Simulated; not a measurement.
# Ti2NO2 MXene monolayer in a perpendicular field, part 3 of 3

Aim: how the Ti2NO2 MXene monolayer screens a field along its normal, and what the field does to its bands. A positive field points along +c.

Plane-wave DFT, PBE-D4, built-in PAW (the session's first sound run).

So far. Step 8 (Single point, field 0.3 V/Å): The dipole is 0.0696 e·Å. Step 9 (Response, atoms held): The induced dipole is that of a conductor 5.45 Å thick.

## (10) Varying the input

This step: plane-wave DFT, PBE-D4, built-in PAW.

A run with a changed input: it repeats the earlier run at 0.05 V/Å with efield.dipole_correction from true to false.

input.yaml

```yaml
crystal:
  lattice:
    - [2.9817264291, 0.0, 0.0]
    - [-1.4908632146, 2.5822508348, 0.0]
    - [0.0, 0.0, 22.4053476765]
  atoms:
    - { symbol: O, position: [0.3333333333, 0.6666666667, 0.4016898166] }
    - { symbol: Ti, position: [0.6666666667, 0.3333333333, 0.4437750819] }
    - { symbol: "N", position: [0.0, 0.0, 0.5] }
    - { symbol: Ti, position: [0.3333333333, 0.6666666667, 0.5562249181] }
    - { symbol: O, position: [0.6666666667, 0.3333333333, 0.5983101834] }
kpoints:
  mp_grid: { grid: [18, 18, 1] }
  band_path:
    path: [[0, 0, 0], [0.5, 0, 0], [0.33333333, 0.33333333, 0], [0, 0, 0]]
    npoints: 16
hamiltonian:
  xc: pbe
  dispersion: d4
scf:
  occupations: { method: fermi_dirac, width: 0.02585 }
  convergence: { dr2_threshold: 1.0e-10 }
efield:
  axis: 3
  dipole_correction: false
  ramp_position: 0.97
  ramp_width: 0.06
  amplitude: 0.05
output:
  write_potential: true
  write_density: true
  volumetric_format: npy
```

On the command line:

```
$ dft run input.yaml --threads 4 --pin off --max-ram 6144MiB --backend cpu --events-out ev --progress --plain --runs-dir out
```

Numbers of over 12 decimals in the logs are rounded to 6 here.

What it wrote:

```text
[...]
Crystal: 5 atoms, lattice volume = 172.511 Å³
Basis set: ecut = 420 eV, 3291 PW (Γ)
Bands: 26, of which v1, the nominal top of the filled ones, is band 21 counted from 1 (20 counted from 0)
Symmetry: 6 space group operations
k-points: 37 of 324 (time reversal used)
[...]
SCF iter   1: F=—  HF=-6526.219883 eV  |F-HF|=—  |Δ(HF+E_count)|=         —  Δρ=5.37e-3  dr2=1.92e-1  ethr=1.77e-3  p=0.000 e·Å  V_vac-E_F(+/−)=5.88/4.88 eV  ⟨swp⟩=7.3  Hψ=4718  notcnv=0
[...]
SCF iter  11: F=-6526.197079 eV  HF=-6526.197079 eV  |F-HF|=1.91e-11  |Δ(HF+E_count)|=  4.74e-10  Δρ=6.77e-8  dr2=5.92e-12  ethr=1.00e-12  p=0.015 e·Å  V_vac-E_F(+/−)=6.22/5.25 eV  ⟨swp⟩=8.3  Hψ=2853  notcnv=0
SCF 1 converged in 11 iterations: F = -6526.197079 eV  dr2 = 5.92e-12
[...]
SCF converged after 11 iterations
Free energy (F): -6526.197079 eV
[...]
Internal energy: -6526.189687 eV  (E = F + TS)
E sigma→0 (E₀):  -6526.193383 eV
Entropy (-TS):   -0.007393 eV (-1.479 meV/atom)
Fermi energy:    -0.193470 eV
Dipole field:    D = 0.016088 V/Å  (p = 0.015338 e·Å, saw-weighted)
Work function:   not extracted (applied field tilts the vacuum); planar V_es + V_field profile in the machine report
[...]
--- Band table (eV; the first three rows and the last of 37) ---
  k-point 0: bands = [... 17 lower, -2.9857, -2.4713, -2.4713, -0.1692, -0.1692, 0.5968, 0.7825, 0.7825, ... 1 higher]
  k-point 1: bands = [... 17 lower, -2.9014, -2.7135, -2.5884, -0.1026, -0.0437, 0.4671, 0.7870, 0.9528, ... 1 higher]
  k-point 2: bands = [... 17 lower, -3.3175, -2.8633, -2.7356, -0.1049, 0.2354, 0.4768, 0.8298, 1.1711, ... 1 higher]
  k-point 36: bands = [... 17 lower, -4.6054, -4.0014, -3.9886, 0.3883, 0.7968, 0.8009, 1.6112, 1.7562, ... 1 higher]
```

Elapsed: 5.5 s, on 4 threads of Intel Xeon Platinum 8488C (Sapphire Rapids), shared host; peak memory 0.58 GiB.

```csv
quantity,this run,earlier run,difference
dipole along the normal (e·Å),0.01534,0.01160,0.0037
```

With the dipole correction off, the periodic images add a field of their own to the typed one.

It moves by +0.00374 e·Å.

These numbers are not those of the isolated slab.

## (11) A changed input: hamiltonian.hubbard

This step: plane-wave DFT, PBE-D4, built-in PAW, but for the change named below.

Another changed input: it repeats the earlier run at 0.05 V/Å with hamiltonian.hubbard to sites: [species: Ti, l: d, u_eff: 2.0], double_counting: fll.

input.yaml: that of step 10 with these lines changed.

```diff
@@ -19,2 +19,3 @@
   dispersion: d4
+  hubbard: { sites: [{ species: Ti, l: d, u_eff: 2.0 }], double_counting: fll }
 scf:
@@ -24,3 +25,3 @@
   axis: 3
-  dipole_correction: false
+  dipole_correction: true
   ramp_position: 0.97
```

What it wrote:

```text
O: projections on atomic orbitals take those of the free atom [He] 2s2 2p4, of charge +0.00 (hamiltonian.pseudopotentials.projection_atoms); the dataset's partial waves leave at most 1.9e-8 of an orbital's norm unspanned inside its sphere
Ti: projections on atomic orbitals take those of the free atom [Ne] 3s2 3p6 3d2 4s2, of charge +0.00 (hamiltonian.pseudopotentials.projection_atoms); the dataset's partial waves leave at most 4.1e-7 of an orbital's norm unspanned inside its sphere
N: projections on atomic orbitals take those of the free atom [He] 2s2 2p3, of charge +0.00 (hamiltonian.pseudopotentials.projection_atoms); the dataset's partial waves leave at most 9.3e-9 of an orbital's norm unspanned inside its sphere
[...]
Crystal: 5 atoms, lattice volume = 172.511 Å³
Basis set: ecut = 420 eV, 3291 PW (Γ)
Bands: 26, of which v1, the nominal top of the filled ones, is band 21 counted from 1 (20 counted from 0)
Symmetry: 6 space group operations
k-points: 37 of 324 (time reversal used)
[...]
SCF iter   1: F=—  HF=-6530.029486 eV  |F-HF|=—  |Δ(HF+E_count)|=         —  Δρ=1.24e-1  dr2=2.98e1  ethr=3.10e-3  p=0.014 e·Å  D=1.44e-2 V/Å  ΔV_dip=-0.32 eV  dr2_dipole=6.24e-5  V_vac-E_F(+/−)=7.53/6.83 eV  ⟨swp⟩=7.9  Hψ=5082  notcnv=0
[...]
SCF iter  16: F=-6522.483779 eV  HF=-6522.483779 eV  |F-HF|=3.27e-11  |Δ(HF+E_count)|=   1.52e-9  Δρ=1.78e-7  dr2=4.58e-11  ethr=1.00e-12  p=0.012 e·Å  D=1.22e-2 V/Å  ΔV_dip=-0.27 eV  dr2_dipole=5.05e-12  V_vac-E_F(+/−)=5.92/5.17 eV  ⟨swp⟩=8.9  Hψ=3569  notcnv=0
SCF 1 converged in 16 iterations: F = -6522.483779 eV  dr2 = 4.58e-11
[...]
SCF converged after 16 iterations
Free energy (F): -6522.483779 eV
[...]
Internal energy: -6522.477004 eV  (E = F + TS)
E sigma→0 (E₀):  -6522.480392 eV
Entropy (-TS):   -0.006776 eV (-1.355 meV/atom)
Fermi energy:    0.032860 eV
Dipole field:    D = 0.012172 V/Å  (p = 0.011605 e·Å, saw-weighted, corrected)
Work function:   not extracted (applied field tilts the vacuum); planar V_es + V_field profile in the machine report
[...]
--- Band table (eV; the first three rows and the last of 37) ---
  k-point 0: bands = [... 17 lower, -2.9494, -2.4334, -2.4334, 0.0805, 0.0805, 0.7665, 1.0186, 1.0186, ... 1 higher]
  k-point 1: bands = [... 17 lower, -2.8629, -2.6676, -2.5412, 0.1385, 0.1978, 0.6731, 1.0216, 1.1501, ... 1 higher]
  k-point 2: bands = [... 17 lower, -3.2589, -2.8004, -2.6930, 0.1292, 0.4655, 0.6913, 1.0584, 1.3472, ... 1 higher]
  k-point 36: bands = [... 17 lower, -4.5681, -3.9363, -3.9258, 0.6004, 1.0320, 1.0352, 1.7931, 1.9418, ... 1 higher]
Occupation matrices written to <dir>
```

Wall time 7.4 s (4 threads); peak memory 0.65 GiB.

This step gave:

```
energy at zero smearing : -6522.4804 eV
dipole along the normal : 0.01160 e·Å
```

Electronic bands along the path, in eV, zero at the Fermi level:

```csv
point,band 17,band 18,band 19,band 20,band 21,band 22,band 23,band 24
Γ,-5.10,-2.98,-2.47,-2.47,0.05,0.05,0.73,0.99
halfway,-4.91,-4.19,-3.51,-3.02,-0.18,0.90,1.09,1.58
M,-4.64,-4.63,-3.68,-3.53,-0.42,1.04,1.61,1.84
halfway,-4.69,-4.47,-4.11,-3.57,0.11,1.06,1.32,1.74
K,-4.61,-4.60,-3.97,-3.96,0.57,1.00,1.00,1.76
halfway,-4.71,-4.11,-4.02,-3.14,0.07,0.86,1.35,1.37
Γ,-5.10,-2.98,-2.47,-2.47,0.05,0.05,0.73,0.99
```

```csv
quantity,this run,earlier run,difference
dipole along the normal (e·Å),0.01160,0.01160,2.8e-6
```

The dipole moves by under 0.5 % or 5e-5 e·Å. The run took 16 SCF cycles against 13.

Of the bands kept, 1 crosses the Fermi level on this path.

## (12) What came out

| Property | Result |
| --- | --- |
| gap without field | none |
| work function, upper face | 5.75 eV |
| equivalent conductor thickness, atoms held | 5.45 Å |

**Reading.** The induced dipole equals that of a perfect conductor 5.45 Å thick, while the outer atoms lie 4.41 Å apart. There is no gap over 0.03 eV, with or without the field. The first relaxation ran with spin and lost its moment, and the later runs have none; other magnetic states were not tried. The MXene's terminations sit over the metal atoms of its far layer; the site over carbon or nitrogen, which some compounds prefer, was not run.

[Logs are printed without paths, hosts, clocks, repeated set-up lines and the standing remarks that a program may print on its own settings, such as how far it seeks lower states.]

[Hosts, paths, dates, database ids (printed as entryN), source tags and the programs' standing remarks are cut or masked in the printed files.]

[Maps of the electrostatic potential energy from the program leave out the sawtooth potential of an applied field or a dipole correction, so their vacuum need not be flat; planar profiles and work functions include it.]
